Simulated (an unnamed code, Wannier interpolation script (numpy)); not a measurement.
# 2H PdTe2 monolayer: intrinsic spin Hall effect

Wanted: a Wannier model of 2H PdTe2 monolayer with spin–orbit coupling and its spin Hall conductivity.

Calculated with the unnamed code; PBE, plane waves, spinors with spin–orbit coupling; Wannier interpolation.

### 1. Starting point

The cell holds 3 atoms: 1 Pd and 2 Te. Cell: a = 3.529 Å, b = 3.529 Å, c = 16.590 Å, α = 90.0°, β = 90.0°, γ = 120.0°. own sheet built from covalent radii, 13 A of vacuum; start for a relaxation. Vacuum lies along c.

 

### 2. Coarse relaxation

The built sheet is only a guess, so atoms and in-plane cell are relaxed first, cheaply: no spin–orbit coupling and a coarse mesh. The height of the cell is held.

Input file input.yaml:

```yaml
crystal:
  lattice:
    - [3.52898, 0.0, 0.0]
    - [-1.76449, 3.056186, 0.0]
    - [0.0, 0.0, 16.59]
  atoms:
    - { symbol: Pd, position: [0.0, 0.0, 0.5] }
    - { symbol: Te, position: [0.33333333, 0.66666667, 0.60812708] }
    - { symbol: Te, position: [0.33333333, 0.66666667, 0.39187292] }
kpoints:
  mp_grid: { grid: [6, 6, 1] }
scf:
  occupations: { method: fermi_dirac, width: 0.05 }
  max_iter: 100
  lower_state_search: "off"
hamiltonian:
  xc: pbe
  pseudopotentials: { kind: paw, paw: { folder: soft_1 } }
relax:
  adjacent_minimum: "off"
  f_tol: 0.05
  max_steps: 40
  cell: { fix: [c, alpha, beta] }
```

Launch:

```console
$ dft run input.yaml --threads 4 --pin off --max-ram 10240MiB --backend cpu --events-out ev --progress --plain --runs-dir out
```

Numbers of over 12 decimals in the logs are rounded to 6 here.

The program printed:

```text
Engine: dft, aarch64-unknown-linux-gnu
Pseudopotentials: kind: paw
Pseudopotential: Pd, paw, valence charge 18, recommended cutoff 420 eV (normal), soft_1/Pd.paw
Pseudopotential: Te, paw, valence charge 16, recommended cutoff 420 eV (normal), soft_1/Te.paw
Functional definition: PBE
  parameter kappa = 0.804
  parameter beta = 0.066725
  exchange = pbe_x(kappa = kappa, mu = beta*pi^2/3)
[...]
F+E_penalty+E_count = -20933.33558999 eV   max|allowed force component| = 3.204e-2 eV/Å   (the final SCF, on the basis selected at the relaxed cell)
  cell:  # Å, volume = 238.6476 Å³
    - [4.075586, 0, 0.0]
    - [-2.037793, 3.529561, 0.0]
    - [0.0, 0.0, 16.59]
  atoms:
    - { symbol: Pd, position: [3.7007434429898743e-17, 3.2895496857430804e-17, 0.5] }
    - { symbol: Te, position: [0.333333, 0.666667, 0.585424] }
    - { symbol: Te, position: [0.333333, 0.666667, 0.414576] }
[key lines of the parts left out:]
SCF converged after 6 iterations
Free energy (F): -20933.335590 eV
Fermi energy:    1.394000 eV
P = ⅓ Tr σ = 0.0119 GPa (0.119 kbar)
```

Elapsed: 13 s, on 4 threads of Arm Neoverse V1, shared host; peak memory 0.51 GiB; 45 s of CPU time.

The steps of the relaxation:

```
step  energy less that of the first step (eV)  largest force component (eV/Å)  pressure (GPa)  volume (Å³)
   1                                   0.0000                          0.2868            1.40       178.93
   2                                  -0.0393                          0.6118           -0.84       191.43
   3                                  -0.1496                          0.6126           -0.81       203.36
   4                                  -0.2353                          0.2192            0.51       218.21
   5                                  -0.2296                          0.3764           -0.75       232.84
   6                                  -0.2435                          0.0509           -0.04       225.37
   7                                  -0.2454                          0.1149           -0.25       232.80
   8                                  -0.2467                          0.0592           -0.11       231.29
   9                                  -0.2470                          0.0101           -0.01       231.94
 10*                                  -0.2695                          0.0082            0.20       231.94
  11                                  -0.2741                          0.0011            0.08       235.83
  12                                  -0.2745                          0.0323            0.01       238.65
 13*                                  -0.2750                          0.0320            0.01       238.65
```

Relaxation steps marked * repeat the geometry before them on a plane-wave basis chosen anew for their cell, so energy and pressure can jump there. Relaxation step 5 was tried and not accepted.

Forces are held to the 12 operations that the run works with; a distortion that breaks them can't arise in this run.

```
cell as run  before  after   change
      a (Å)   3.529  4.076  +15.5 %
      b (Å)   3.529  4.076  +15.5 %
```

The atoms that moved most (Å, along periodic axes as changes of fractional coordinates times the final cell, across vacuum about the mean position):

```
atom     dx     dy      dz  length
 Te3  0.000  0.000   0.377   0.377
 Te2  0.000  0.000  -0.377   0.377
```

The relaxed structure:

```
Pd Te
1.0
     4.07559    0.00000    0.00000
    -2.03779    3.52956    0.00000
     0.00000    0.00000   16.59000
Pd Te
1 2
Direct
  0.00000 0.00000 0.50000
  0.33333 0.66667 0.58542
  0.33333 0.66667 0.41458
```

### 3. Relaxation

A finer mesh and a tighter force limit carry the relaxation on; a new start also renews the basis for the changed cell.

input.yaml, the sections that differ from step 2:

```yaml
crystal:
  lattice:
    - [4.075586007, 0.0, 0.0]
    - [-2.0377930035, 3.5295610174, 0.0]
    - [0.0, 0.0, 16.59]
  atoms:
    - { symbol: Pd, position: [0.0, 0.0, 0.5] }
    - { symbol: Te, position: [0.3333333333, 0.6666666667, 0.5854238188] }
    - { symbol: Te, position: [0.3333333333, 0.6666666667, 0.4145761812] }
kpoints:
  mp_grid: { grid: [7, 7, 1] }
relax:
  adjacent_minimum: "off"
  f_tol: 0.01
  max_steps: 60
  cell: { fix: [c, alpha, beta] }
# scf, hamiltonian: as in step 2
```

The program printed:

```text
[...]
Crystal: 3 atoms, lattice volume = 238.648 Å³
Basis set: ecut = 420 eV, 4651 PW (Γ), exchange–correlation on 60×60×240 points (8 copies of the dense FFT grid, shifted against one another)
Bands: 30, of which v1, the nominal top of the filled ones, is band 25 counted from 1 (24 counted from 0)
Symmetry: 12 space group operations
[...]
k-points: 8 of 49 (time reversal used)
[...]
0.000000       0.000000       0.000884
  P = ⅓ Tr σ = 0.0004 GPa (0.004 kbar)
--- Relaxed structure (7 steps of the walk, 6 accepted, 1 SCFs on fresh bases) ---
[...]
cell:  # Å, volume = 224.0050 Å³
    - [3.948575, 0.0, 0]
    - [-1.974287, 3.419566, 0]
    - [0, 0, 16.59]
  atoms:
    - { symbol: Pd, position: [0, -2.8783559898885975e-17, 0.500000] }
    - { symbol: Te, position: [0.333333, 0.666667, 0.590338] }
    - { symbol: Te, position: [0.333333, 0.666667, 0.409662] }
[key lines of the parts left out:]
SCF converged after 6 iterations
Free energy (F): -20933.336381 eV
Fermi energy:    1.497543 eV
```

Wall time 12 s (4 threads); peak memory 0.52 GiB; 40 s of CPU time.

Step by step:

```
step  energy less that of the first step (eV)  largest force component (eV/Å)  pressure (GPa)  volume (Å³)
   1                                   0.0000                          0.0880            0.01       238.65
   2                                  -0.0017                          0.0845           -0.24       237.01
   3                                  -0.0036                          0.0399           -0.16       235.61
   4                                  -0.0092                          0.0936            0.11       227.57
   5                                  -0.0094                          0.0774            0.26       220.42
   6                                  -0.0116                          0.0226            0.02       224.57
   7                                  -0.0117                          0.0000            0.00       224.01
  8*                                  -0.0105                          0.0004            0.00       224.01
```

Relaxation steps marked * repeat the geometry before them on a plane-wave basis chosen anew for their cell, so energy and pressure can jump there. Relaxation step 5 was tried and not accepted.

The run keeps the 12 symmetry operations that it works with, so distortions that break them were not tested.

```
cell as run  before  after  change
      a (Å)   4.076  3.949  -3.1 %
      b (Å)   4.076  3.949  -3.1 %
```

The atoms that moved most (Å, along periodic axes as changes of fractional coordinates times the final cell, across vacuum about the mean position):

```
atom     dx     dy      dz  length
 Te2  0.000  0.000   0.082   0.082
 Te3  0.000  0.000  -0.082   0.082
```

Final coordinates:

```xyz
3
Lattice="3.9486 0.0000 0.0000 -1.9743 3.4196 0.0000 0.0000 0.0000 16.5900" Properties=species:S:1:pos:R:3
Pd    0.0000    0.0000    8.2950
Te    0.0000    2.2797    9.7937
Te    0.0000    2.2797    6.7963
```

### 4. Self-consistent run

A spin Hall current needs spin–orbit coupling here, so the states are spinors from the start. The run fixes the density and the energy scale for the windows of the Wannier step. A path through the zone is solved too, as a test for the model.

Input file input.yaml:

```yaml
crystal:
  lattice:
    - [3.9485745505, 0.0, 0.0]
    - [-1.9742872752, 3.4195658694, 0.0]
    - [0.0, 0.0, 16.59]
  atoms:
    - { symbol: Pd, position: [0.0, 0.0, 0.5] }
    - { symbol: Te, position: [0.3333333333, 0.6666666667, 0.5903376754] }
    - { symbol: Te, position: [0.3333333333, 0.6666666667, 0.4096623246] }
kpoints:
  mp_grid: { grid: [6, 6, 1] }
  band_path:
    path:
      - [0.0, 0.0, 0.0]
      - [0.5, 0.0, 0.0]
      - [0.3333333333, 0.3333333333, 0.0]
      - [0.0, 0.0, 0.0]
    npoints: 15
scf:
  occupations: { method: fermi_dirac, width: 0.05 }
  n_extra_bands: 8
  max_iter: 120
  lower_state_search: "off"
hamiltonian:
  xc: pbe
  pseudopotentials: { kind: paw_fr, paw: { folder: soft_1 } }
magnetization:
  noncollinear: true
  spin_orbit: true
output:
  write_bands: true
  eigenvalues: true
checkpoint:
  write: ck
```

The program printed:

```text
[...]
non-collinear run that drives no moment, with spin-orbit: no starting moment large enough to seed its density (crystal.atoms[].spin), no starting occupations that ask for one, no magnetisation constraint and no magnetic field, so the semilocal B_xc is pinned to zero
Crystal: 3 atoms, lattice volume = 224.005 Å³
Basis set: ecut = 420 eV, 4423 PW (Γ)
Bands: 58, of which v1, the nominal top of the filled ones, is band 50 counted from 1 (49 counted from 0)
Symmetry: 12 space group operations + 12 with time reversal
[...]
k-points: 7 of 36 (time reversal used)
Projection manifold: j_resolved (fully-relativistic pseudo-atomic orbitals)
[...]
SCF iter   1: F=—  HF=-20943.423059 eV  |F-HF|=—  |Δ(HF+E_count)|=         —  Δρ=7.68e-2  dr2=2.11e1  dr2_m=0.00e0 (ungated)  ethr=3.10e-3  |M|=0.00e0 ∫|m|=0.00e0 μB  |m|>n=0.0e0 m-floor=0.0e0 τ_xc=0.0e0  β_m=1.00  ⟨swp⟩=16.0  Hψ=2516  notcnv=0
[...]
spin=Noncollinear: LDOS preconditioning applied to the charge; magnetization (m_x, m_y, m_z) channels mix plain (no charge-response kernel on spin).
SCF iter   2: F=—  HF=-20941.158426 eV  |F-HF|=—  |Δ(HF+E_count)|=    2.26e0  Δρ=2.10e-2  dr2=9.32e-1  dr2_m=0.00e0 (ungated)  ethr=3.10e-3  |M|=0.00e0 ∫|m|=0.00e0 μB  |m|>n=0.0e0 m-floor=0.0e0 τ_xc=0.0e0  β_m=0.91  ⟨swp⟩=4.3  Hψ=1043  notcnv=0
[...]
SCF iter   9: F=-20940.862908 eV  HF=-20940.862908 eV  |F-HF|=2.76e-9  |Δ(HF+E_count)|=   8.59e-8  Δρ=1.10e-6  dr2=4.94e-9  dr2_m=0.00e0 (ungated)  ethr=2.00e-10  |M|=0.00e0 ∫|m|=0.00e0 μB  |m|>n=0.0e0 m-floor=0.0e0 τ_xc=0.0e0  ⟨swp⟩=7.9  Hψ=1261  notcnv=0
SCF 1 converged in 9 iterations: F = -20940.862908 eV  dr2 = 4.94e-9
[...]
NSCF: frozen V_eff on 46 k-points
SCF converged after 9 iterations
Magnetization: |M| = 0.0000 μB,  M = (+0.0000, +0.0000, +0.0000) μB
Absolute magnetization: 0.0000 μB (∫|m|)
  site 0: m = (+0.0000, +0.0000, +0.0000) μB, |m| = 0.0000 μB  (R = 1.13 Å)
  site 1: m = (+0.0000, +0.0000, +0.0000) μB, |m| = 0.0000 μB  (R = 1.13 Å)
  site 2: m = (+0.0000, +0.0000, +0.0000) μB, |m| = 0.0000 μB  (R = 1.13 Å)
Free energy (F): -20940.862908 eV
[...]
Internal energy: -20940.846816 eV  (E = F + TS)
E sigma→0 (E₀):  -20940.854862 eV
Entropy (-TS):   -0.016092 eV (-5.364 meV/atom)
Fermi energy:    1.545590 eV
[...]
--- Band table (eV; the first three rows and the last of 7) ---
  k-point 0: bands = [... 46 lower, 2.0537, 2.0537, 2.0768, 2.0768, 2.4076, 2.4076, 2.7764, 2.7764, ... 4 higher]
  k-point 1: bands = [... 46 lower, 1.0037, 1.0037, 1.4548, 1.4548, 1.7128, 1.7128, 2.5261, 2.5261, ... 4 higher]
  k-point 2: bands = [... 46 lower, -0.1752, -0.1752, 0.4757, 0.4757, 2.1951, 2.1951, 2.5413, 2.5413, ... 4 higher]
  k-point 6: bands = [... 46 lower, -1.3880, -1.2152, -0.1711, 0.0869, 1.2411, 1.3897, 2.8629, 2.9114, ... 4 higher]
```

Elapsed: 35 s, on 4 threads; peak memory 1.2 GiB; 2.2 min of CPU time.

Reading the cycles: dr2 is the Hartree energy of the density residual (eV), the measure of convergence; HF is the Harris–Foulkes estimate of the energy, which meets the free energy F at convergence.

Read from the output:

* Fermi energy: 1.546 eV

The run, held to time reversal, converged; its Fermi energy lies at 1.55 eV on this program's zero.

### 5. Topological invariants

The run restarts from the converged density, follows the filled states over planes of the zone, and reads parities where the symmetry of the state allows it.

input.yaml, the sections that differ from step 4:

```yaml
kpoints:
  mp_grid: { grid: [6, 6, 1] }
checkpoint:
  read: ck
output:
  topological_invariants: true
# crystal, scf, hamiltonian, magnetization: as in step 4
```

The program printed:

```text
[...]
Crystal: 3 atoms, lattice volume = 224.005 Å³
Basis set: ecut = 420 eV, 4423 PW (Γ)
Bands: 58, of which v1, the nominal top of the filled ones, is band 50 counted from 1 (49 counted from 0)
Symmetry: 12 space group operations + 12 with time reversal
[...]
k-points: 7 of 36 (time reversal used)
[...]
--- Topological invariants of the lowest 50 bands, as many as the electrons (of this functional, at the state reached) ---
  two sampled axes: the sheet's index is ν = 1
  bands 50 and 51 are separated throughout the plane, as estimated from the states at the SCF's k-points
  smallest direct gap kept (no minimum is searched for): 0.1688 eV, known to 9.4e-4 eV, at k = (0.1042, 0.8125, 0.0000) in reciprocal vectors
  plane       ν
  k3 = 0      1
[key lines of the parts left out:]
Converged-ψ floor refinement (derivative, response, wavefunction or occupation consumer): ⟨swp⟩=7.1  Hψ=2640  notcnv=0
SCF converged after 3 iterations
Magnetization: |M| = 0.0000 μB,  M = (+0.0000, +0.0000, +0.0000) μB
Free energy (F): -20940.862908 eV
Fermi energy:    1.545552 eV
```

It took 36 s on 4 threads; peak memory 1.5 GiB; 2.2 min of CPU time.

Planes of the zone:

```
normal   place  result
    b3  centre   ν = 1
```

The Z₂ index is 1: the filled bands are those of a quantum spin Hall system, with protected edge states across the direct gap. But these bands overlap the next ones in energy by 0.84 eV, so the system conducts: the index belongs to the lowest 50 bands, and no quantised response follows.

### 6. Overlaps and projections

Hall sums need up to millions of k-points, far too many to solve directly. Wannier functions carry the Hamiltonian from a coarse mesh to any point. States in the frozen window are kept exactly on the mesh, and the wide outer window gives the s and p orbitals states to project on.

Trial orbitals: Pd 5s, Pd 4d, Te 5s and Te 5p (28 spinor functions). The windows are counted from the Fermi energy of the run before: outer to 10.0 eV above it, frozen to 2.7 eV.

Changes to input.yaml since step 5:

```diff
@@ -25,2 +25,19 @@
 output:
-  topological_invariants: true
+  wannier:
+    kmesh: [4, 4, 1]
+    projections:
+      - { species: Pd, l: s, shell: 5 }
+      - { species: Pd, l: d, shell: 4 }
+      - { species: Te, l: s, shell: 5 }
+      - { species: Te, l: p, shell: 5 }
+    seedname: w
+    disentanglement:
+      window: [-11.75, 11.55]
+      frozen_window: [-11.75, 4.21]
+      conv_tol: 1.0e-07
+      mix: 1.0
+    minimise: true
+    stability_check: false
+    conv_tol: 1.0e-05
+    max_iter: 1500
+    write_tb: true
```

The program printed:

```text
Pd: the file doesn't list 5s, so it is added from the neutral free atom; the dataset's partial waves leave at most 4.1e-3 of an orbital's norm unspanned inside its sphere
[...]
Crystal: 3 atoms, lattice volume = 224.005 Å³
Basis set: ecut = 420 eV, 4423 PW (Γ)
Bands: 58, of which v1, the nominal top of the filled ones, is band 50 counted from 1 (49 counted from 0)
Symmetry: 12 space group operations + 12 with time reversal
[...]
k-points: 7 of 36 (time reversal used)
Projection manifold: j_resolved (fully-relativistic pseudo-atomic orbitals)
[...]
SCF iter   3: F=-20940.862908 eV  HF=-20940.862908 eV  |F-HF|=2.17e-9  |Δ(HF+E_count)|=   9.71e-9  Δρ=1.00e-6  dr2=2.94e-9  dr2_m=0.00e0 (ungated)  ethr=3.89e-11  |M|=0.00e0 ∫|m|=0.00e0 μB  |m|>n=0.0e0 m-floor=0.0e0 τ_xc=0.0e0  ⟨swp⟩=1.0  Hψ=1138  notcnv=0
SCF 1 converged in 3 iterations: F = -20940.862908 eV  dr2 = 2.94e-9
[...]
WARN: eigensolver did not converge (k=0): 4 band(s) unlocked after 20 sweeps at ethr=2.80e-12 eV (storage-precision floor; scheduled 1.00e-12 eV) (lowest unlocked band 54, counted from 0; max residual 4.35e-4 eV among the unlocked bands, 4.35e-4 eV over every band; other slots of this pass that fall short are told together in one closing line; warning suppressed until the next SCF loop or pass starts)
WARN: eigensolver did not converge in 7 slots of this pass, the one above among them; of largest residual over every band (k=3): 4 band(s) unlocked (lowest unlocked band 54, counted from 0; max residual 2.51e-3 eV among the unlocked bands, 2.51e-3 eV over every band); of lowest unlocked band (k=0): band 54
the Wannier pass solved 7 of the 16 points of its mesh, and has the states at the others by symmetry: states obtained by the crystal's operations at points that were solved too leave a residual of 1.37e-10 eV (read by the count's bands and the next), within 1.11e-5 eV
[...]
SCF converged after 3 iterations
Magnetization: |M| = 0.0000 μB,  M = (+0.0000, +0.0000, +0.0000) μB
Absolute magnetization: 0.0000 μB (∫|m|)
  site 0: m = (+0.0000, +0.0000, +0.0000) μB, |m| = 0.0000 μB  (R = 1.13 Å)
  site 1: m = (+0.0000, +0.0000, +0.0000) μB, |m| = 0.0000 μB  (R = 1.13 Å)
  site 2: m = (+0.0000, +0.0000, +0.0000) μB, |m| = 0.0000 μB  (R = 1.13 Å)
Free energy (F): -20940.862908 eV
[...]
Internal energy: -20940.846816 eV  (E = F + TS)
E sigma→0 (E₀):  -20940.854862 eV
Entropy (-TS):   -0.016092 eV (-5.364 meV/atom)
Fermi energy:    1.545552 eV
[...]
--- Band table (eV; the first three rows and the last of 7) ---
  k-point 0: bands = [... 46 lower, 2.0537, 2.0537, 2.0768, 2.0768, 2.4075, 2.4075, 2.7764, 2.7764, ... 4 higher]
  k-point 1: bands = [... 46 lower, 1.0037, 1.0037, 1.4548, 1.4548, 1.7127, 1.7127, 2.5260, 2.5260, ... 4 higher]
  k-point 2: bands = [... 46 lower, -0.1752, -0.1752, 0.4756, 0.4756, 2.1951, 2.1951, 2.5413, 2.5413, ... 4 higher]
  k-point 6: bands = [... 46 lower, -1.3881, -1.2152, -0.1712, 0.0868, 1.2410, 1.3896, 2.8629, 2.9113, ... 4 higher]
Wannier search: line search 1 of at most 1500: gauge-dependent spread (as the search counts it) 12.5869157 Å², largest recent change 1.8e0 Å² against conv_tol 1.0e-5 Å², 0 stops escaped
[...]
WARN: <dir> 140 periodic images of 140 elements of H(R) lie 4.88e-4 to 1.95e-3 Å beyond their element's nearest image, near the 9.77e-4 Å window within which an element is shared among its images; whether they share it moves the interpolated H(k) by 1.4e-2 eV (Frobenius norm, root mean square over the Brillouin zone); at the model's own mesh points H(k) does not change
```

Elapsed: 50 s, on 4 threads; peak memory 1.3 GiB.

Read from the output:

| Quantity | Value |
| --- | --- |
| gauge-invariant spread | 37.81 Å² |
| total spread | 45.17 Å² |
| line searches of the spread | 305 |
| subspace iterations | 33 |

The run warns that some states missed the solver's threshold; the test on the path below shows whether that reached the model.

(Part 1 of 3 ends here.)

[Logs and program files are shortened in this print: banners, set-up blocks, solver, clock and traceback lines can be left out without a mark of their own.]

[Logs are printed without paths, hosts, clocks, repeated set-up lines and the standing remarks that a program may print on its own settings, such as how far it seeks lower states.]

[Hosts, paths, dates, database ids (printed as entryN), source tags and the programs' standing remarks are cut or masked in the printed files.]

[Where a cell is said to come from a database of computed structures, the database is the Materials Project.]

[Lattice constants of own cells that a recipe calls measured were typed without a cited source.]
